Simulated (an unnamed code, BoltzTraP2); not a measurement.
# Band extrema and thermoelectric coefficients of KAgF2 (invented, alpha-NaFeO2 type)

How do electrons and holes move in KAgF2 (invented, alpha-NaFeO2 type)? Find the band edges, their curvature and the transport coefficients against doping.

Program: the unnamed code. Level of theory: DFT PBE, scalar-relativistic, plane waves, PAW. Results are calculated unless marked as measured.

## Step 1: The structure

It takes space group R-3m (No. 166, trigonal). The conventional cell has a = 3.670 Å, b = 3.670 Å, c = 17.979 Å, α = 90.00°, β = 90.00°, γ = 120.00°. Nearest to K lie 6 F at 2.59 to 2.60 Å. Nearest to Ag lie 6 F at 2.59 to 2.60 Å. Nearest to F lie 3 K at 2.59 to 2.60 Å and 3 Ag at 2.59 to 2.60 Å. Farther neighbours and most contacts between anions are not listed.

Coordinates:

```cif
data_structure
_symmetry_space_group_name_H-M 'P 1'
_symmetry_Int_Tables_number 1
_cell_length_a 6.3564
_cell_length_b 6.3564
_cell_length_c 6.3564
_cell_angle_alpha 33.557
_cell_angle_beta 33.557
_cell_angle_gamma 33.557
_cell_volume 69.90
loop_
_atom_site_label
_atom_site_type_symbol
_atom_site_fract_x
_atom_site_fract_y
_atom_site_fract_z
_atom_site_occupancy
K1 K 0.00000 0.00000 0.00000 1
Ag2 Ag 0.50000 0.50000 0.50000 1
F3 F 0.25000 0.25000 0.25000 1
F4 F 0.75000 0.75000 0.75000 1
```

## Step 2: A first look on a coarse mesh

A coarse mesh with broad smearing shows cheaply whether there is a gap and how far the cell is from rest. The later settings follow from it.

input.yaml reads:

```yaml
crystal:
  lattice:
    - [1.834942, 1.059404, 5.992896]
    - [-1.834942, 1.059404, 5.992896]
    - [0.0, -2.118809, 5.992896]
  atoms:
    - { symbol: K, position: [1.0, 0.0, 0.0] }
    - { symbol: Ag, position: [0.5, 0.5, 0.5] }
    - { symbol: F, position: [0.25, 0.25, 0.25] }
    - { symbol: F, position: [0.75, 0.75, 0.75] }
kpoints:
  mp_grid: { grid: [6, 6, 6] }
hamiltonian:
  xc: pbe
scf:
  occupations: { method: gaussian, width: 0.1 }
output:
  forces: true
  stress: true
  eigenvalues: true
```

On the command line:

```
$ dft run input.yaml --threads 2 --pin off --max-ram 5120MiB --backend cpu --events-out ev --progress --plain --runs-dir out
```

Numbers of over 12 decimals in the logs are rounded to 6 here.

Output:

```text
basis.fft_grid_basis auto: the FFT boxes are laid along the combinations [[1, 0, -1], [0, 1, -1], [0, 0, 1]] of the cell's own vectors, 3.670, 3.670 and 6.356 Å long. The dense box has 25×25×45 points. Along the cell's own vectors, as sized, it would have 45×45×45, 3.24 times as many. Of the 12 symmetry operations that the crystal satisfies within crystal.symmetry.tolerance (time reversal apart; of a slab, those that [...]
Engine: dft, aarch64-unknown-linux-gnu
Pseudopotentials: kind: paw
Pseudopotential: K, paw, valence charge 9, recommended cutoff 420 eV (normal), K.paw
Pseudopotential: Ag, paw, valence charge 19, recommended cutoff 420 eV (normal), Ag.paw
Pseudopotential: F, paw, valence charge 7, recommended cutoff 420 eV (normal), F.paw
Functional definition: PBE
  parameter kappa = 0.804
  parameter beta = 0.066725
  exchange = pbe_x(kappa = kappa, mu = beta*pi^2/3)
  correlation = pbe_c(beta = beta)
Crystal: 4 atoms, lattice volume = 69.899 Å³
Basis set: ecut = 420 eV, 1401 PW (Γ), FFT grids on a1−a3, a2−a3, a3, exchange–correlation on 50×50×90 points (8 copies of the dense FFT grid, shifted against one another)
Bands: 26, of which v1, the nominal top of the filled ones, is band 21 counted from 1 (20 counted from 0)
Symmetry: 12 space group operations
Space group: R-3m (ITA 166), of the structure as read, at distance tolerance 4.1e-5 Å
k-points: 32 of 216
Non-local potential: K, projectors of the file, l = 0: 3, l = 1: 2, l = 2: 2
Non-local potential: Ag, projectors of the file, l = 0: 3, l = 1: 2, l = 2: 2, l = 3: 1
Non-local potential: F, projectors of the file, l = 0: 2, l = 1: 2, l = 2: 1
PAW form: soft (Blöchl's): semilocal exchange-correlation on the pseudo side does not see the compensation charge
PAW one-centre angular grid: K, 110 points (default); XC on 64 Gauss nodes
PAW one-centre angular grid: Ag, 590 points (default); XC on 64 Gauss nodes
PAW one-centre angular grid: F, 110 points (default); XC on 64 Gauss nodes
Initial density: superposition of atomic densities (neutral atoms: chi_scale 0, normalization atom), corrected by the library's trained network
Initial wavefunctions: pseudopotential atomic-orbital guess
Functional: x = pbe(κ = 0.804, μ = 0.219515), c = pbe(β = 0.066725)
SCF iter   1: F=—  HF=-10746.720328 eV  |F-HF|=—  |Δ(HF+E_count)|=         —  Δρ=1.31e-3  dr2=7.57e-4  ethr=1.77e-3  ⟨swp⟩=6.3  Hψ=3618  notcnv=0
preconditioner: auto → Resta (q_TF=auto, 2.506 Å⁻¹)  ε∞=4.0  [insulator: Δε(μ)=1.861 eV  Ē_g=14.841 eV  σ=0.100 eV  W_gap=1.00  n_scr=22 (ndim 8)  ℏωp=25.9 eV  f_vac=0.103  D(μ)=0.00/eV (n_scr^D=0)  ε∞_Penn≈4.0]
SCF iter   2: F=—  HF=-10746.721184 eV  |F-HF|=—  |Δ(HF+E_count)|=   8.56e-4  Δρ=8.23e-4  dr2=1.92e-4  ethr=1.80e-6  ⟨swp⟩=2.3  Hψ=1771  notcnv=0
SCF iter   3: F=—  HF=-10746.721252 eV  |F-HF|=—  |Δ(HF+E_count)|=   6.84e-5  Δρ=3.48e-4  dr2=4.34e-5  ethr=4.56e-7  ⟨swp⟩=2.0  Hψ=1194  notcnv=0
automatic band count: iteration 3 solves 25 bands in place of 26: the levels show a gap, and the empty bands left out lie too high to hold charge; the band table lists the bands solved (type scf.n_extra_bands for more)
SCF iter   4: F=—  HF=-10746.721315 eV  |F-HF|=—  |Δ(HF+E_count)|=   6.33e-5  Δρ=8.01e-5  dr2=4.84e-6  ethr=1.03e-7  ⟨swp⟩=2.3  Hψ=1293  notcnv=0
SCF iter   5: F=—  HF=-10746.721319 eV  |F-HF|=—  |Δ(HF+E_count)|=   3.88e-6  Δρ=1.41e-5  dr2=1.65e-7  ethr=1.15e-8  ⟨swp⟩=2.0  Hψ=1129  notcnv=0
SCF iter   6: F=-10746.721320 eV  HF=-10746.721320 eV  |F-HF|=4.24e-9  |Δ(HF+E_count)|=   3.80e-7  Δρ=7.14e-6  dr2=2.35e-8  ethr=2.38e-10  ⟨swp⟩=5.0  Hψ=3352  notcnv=0
SCF 1 converged in 6 iterations: F = -10746.721320 eV  dr2 = 2.35e-8
  greatest PAW one-centre occupation: 1.000 electrons in one spin orbital (limit 2), on the Ag atom at site 1 (counted from 0), in its partial waves of l = 0
SCF converged after 6 iterations
Free energy (F): -10746.721320 eV
Harris-Foulkes:  -10746.721320 eV  (|F-HF|=4.24e-9)
Internal energy: -10746.721320 eV  (E = F + TS)
E sigma→0 (E₀):  -10746.721320 eV
Fermi energy:    5.911793 eV
--- Per-component energies (eV) ---
  E_band       = -517.059828
  E_kinetic    = 1196.098547
  E_local      = -4802.954095  (includes V_loc(G=0)·N_el)
  E_nonlocal   = 244.504742
  E_hartree    = 2013.003188
  E_xc         = -478.253611
  E_vxc        = -602.204661  (∫ρ·V_xc dr)
  E_paw        = -5088.741280  (= ΣΔE_a)
  E_vpaw       = -578.524909  (= ΣTr[D̂ρ^β])
  E_aug_tail   = 0.004473  (compensation charges beyond the density's cutoff)
  E_ewald      = -3830.383283
  E_smearing   = -0.000000  (= −TS)
  E_closure    = -0.000000  (closes the sum)
  Σ components = -10746.721320   (vs F -10746.721320, Δ=0.00e0)
--- Forces (eV/Å), atoms counted from 1 ---
  atom   1  K      0.00000000     0.00000000    -0.00000000
  atom   2  Ag     0.00000000     0.00000000    -0.00000000
  atom   3  F      0.00000000     0.00000001    -0.39941379
  atom   4  F      0.00000000    -0.00000001     0.39941379
  max |Σ_I F_I| component: 5.55e-17 eV/Å
--- Stress (GPa, compression-positive) ---
        0.479812       0.000000       0.000000
        0.000000       0.479812       0.000000
        0.000000       0.000000       0.378092
  P = ⅓ Tr σ = 0.4459 GPa (4.459 kbar)
--- Band table (eV; the first three rows and the last of 32) ---
  k-point 0: bands = [... 17 lower, 4.0206, 4.0843, 4.8303, 4.8303, 6.8418, 12.0646, 12.8725, 15.2048]
  k-point 1: bands = [... 17 lower, 4.1277, 4.1749, 4.8500, 4.8615, 7.4988, 12.1900, 13.2673, 14.9410]
  k-point 2: bands = [... 17 lower, 4.2676, 4.3204, 4.8014, 4.9341, 8.8905, 12.2815, 13.3657, 14.5198]
  k-point 31: bands = [... 17 lower, 4.0269, 4.0728, 4.9100, 4.9100, 7.6587, 10.3165, 13.3358, 15.0899]
```

It took 1.5 s on 2 threads of Arm Neoverse V2, shared host; peak memory 0.35 GiB; 2.9 s of CPU time.

In the SCF lines HF is the Harris–Foulkes energy and dr2 the Hartree energy of the density residual, in eV; the loop may stop once dr2 is under the threshold and the program's other checks hold. Hψ counts applications of the Hamiltonian.

Numbers from this step:

```yaml
free_energy: -10746.7213 eV
pressure: 0.4459 GPa
energy_per_atom: -2686.6803 eV
volume_per_atom: 17.47 Å³
vbm_k: 0, 0, -0.5
cbm_k: 0, 0, 0
gap_on_the_ground_state_mesh: 1.867 eV
direct_gap_on_the_ground_state_mesh: 2.012 eV
```

Force by atom:

| atom | x (eV/Å) | y (eV/Å) | z (eV/Å) | size |
| --- | --- | --- | --- | --- |
| K1 | 0.000 | 0.000 | 0.000 | 0.000 |
| Ag2 | 0.000 | 0.000 | 0.000 | 0.000 |
| F3 | 0.000 | 0.000 | -0.399 | 0.399 |
| F4 | 0.000 | 0.000 | 0.399 | 0.399 |

The cell starts near rest (0.4 GPa), and the mesh shows a gap of 1.87 eV.

(Part 1 of 4 ends here.)

[Launcher and loader lines and one remark on files are left out of these logs.]

[Logs are printed without paths, hosts, clocks, repeated set-up lines and the standing remarks that a program may print on its own settings, such as how far it seeks lower states.]

[Hosts, paths, dates, database ids (printed as entryN), source tags and the programs' standing remarks are cut or masked in the printed files.]
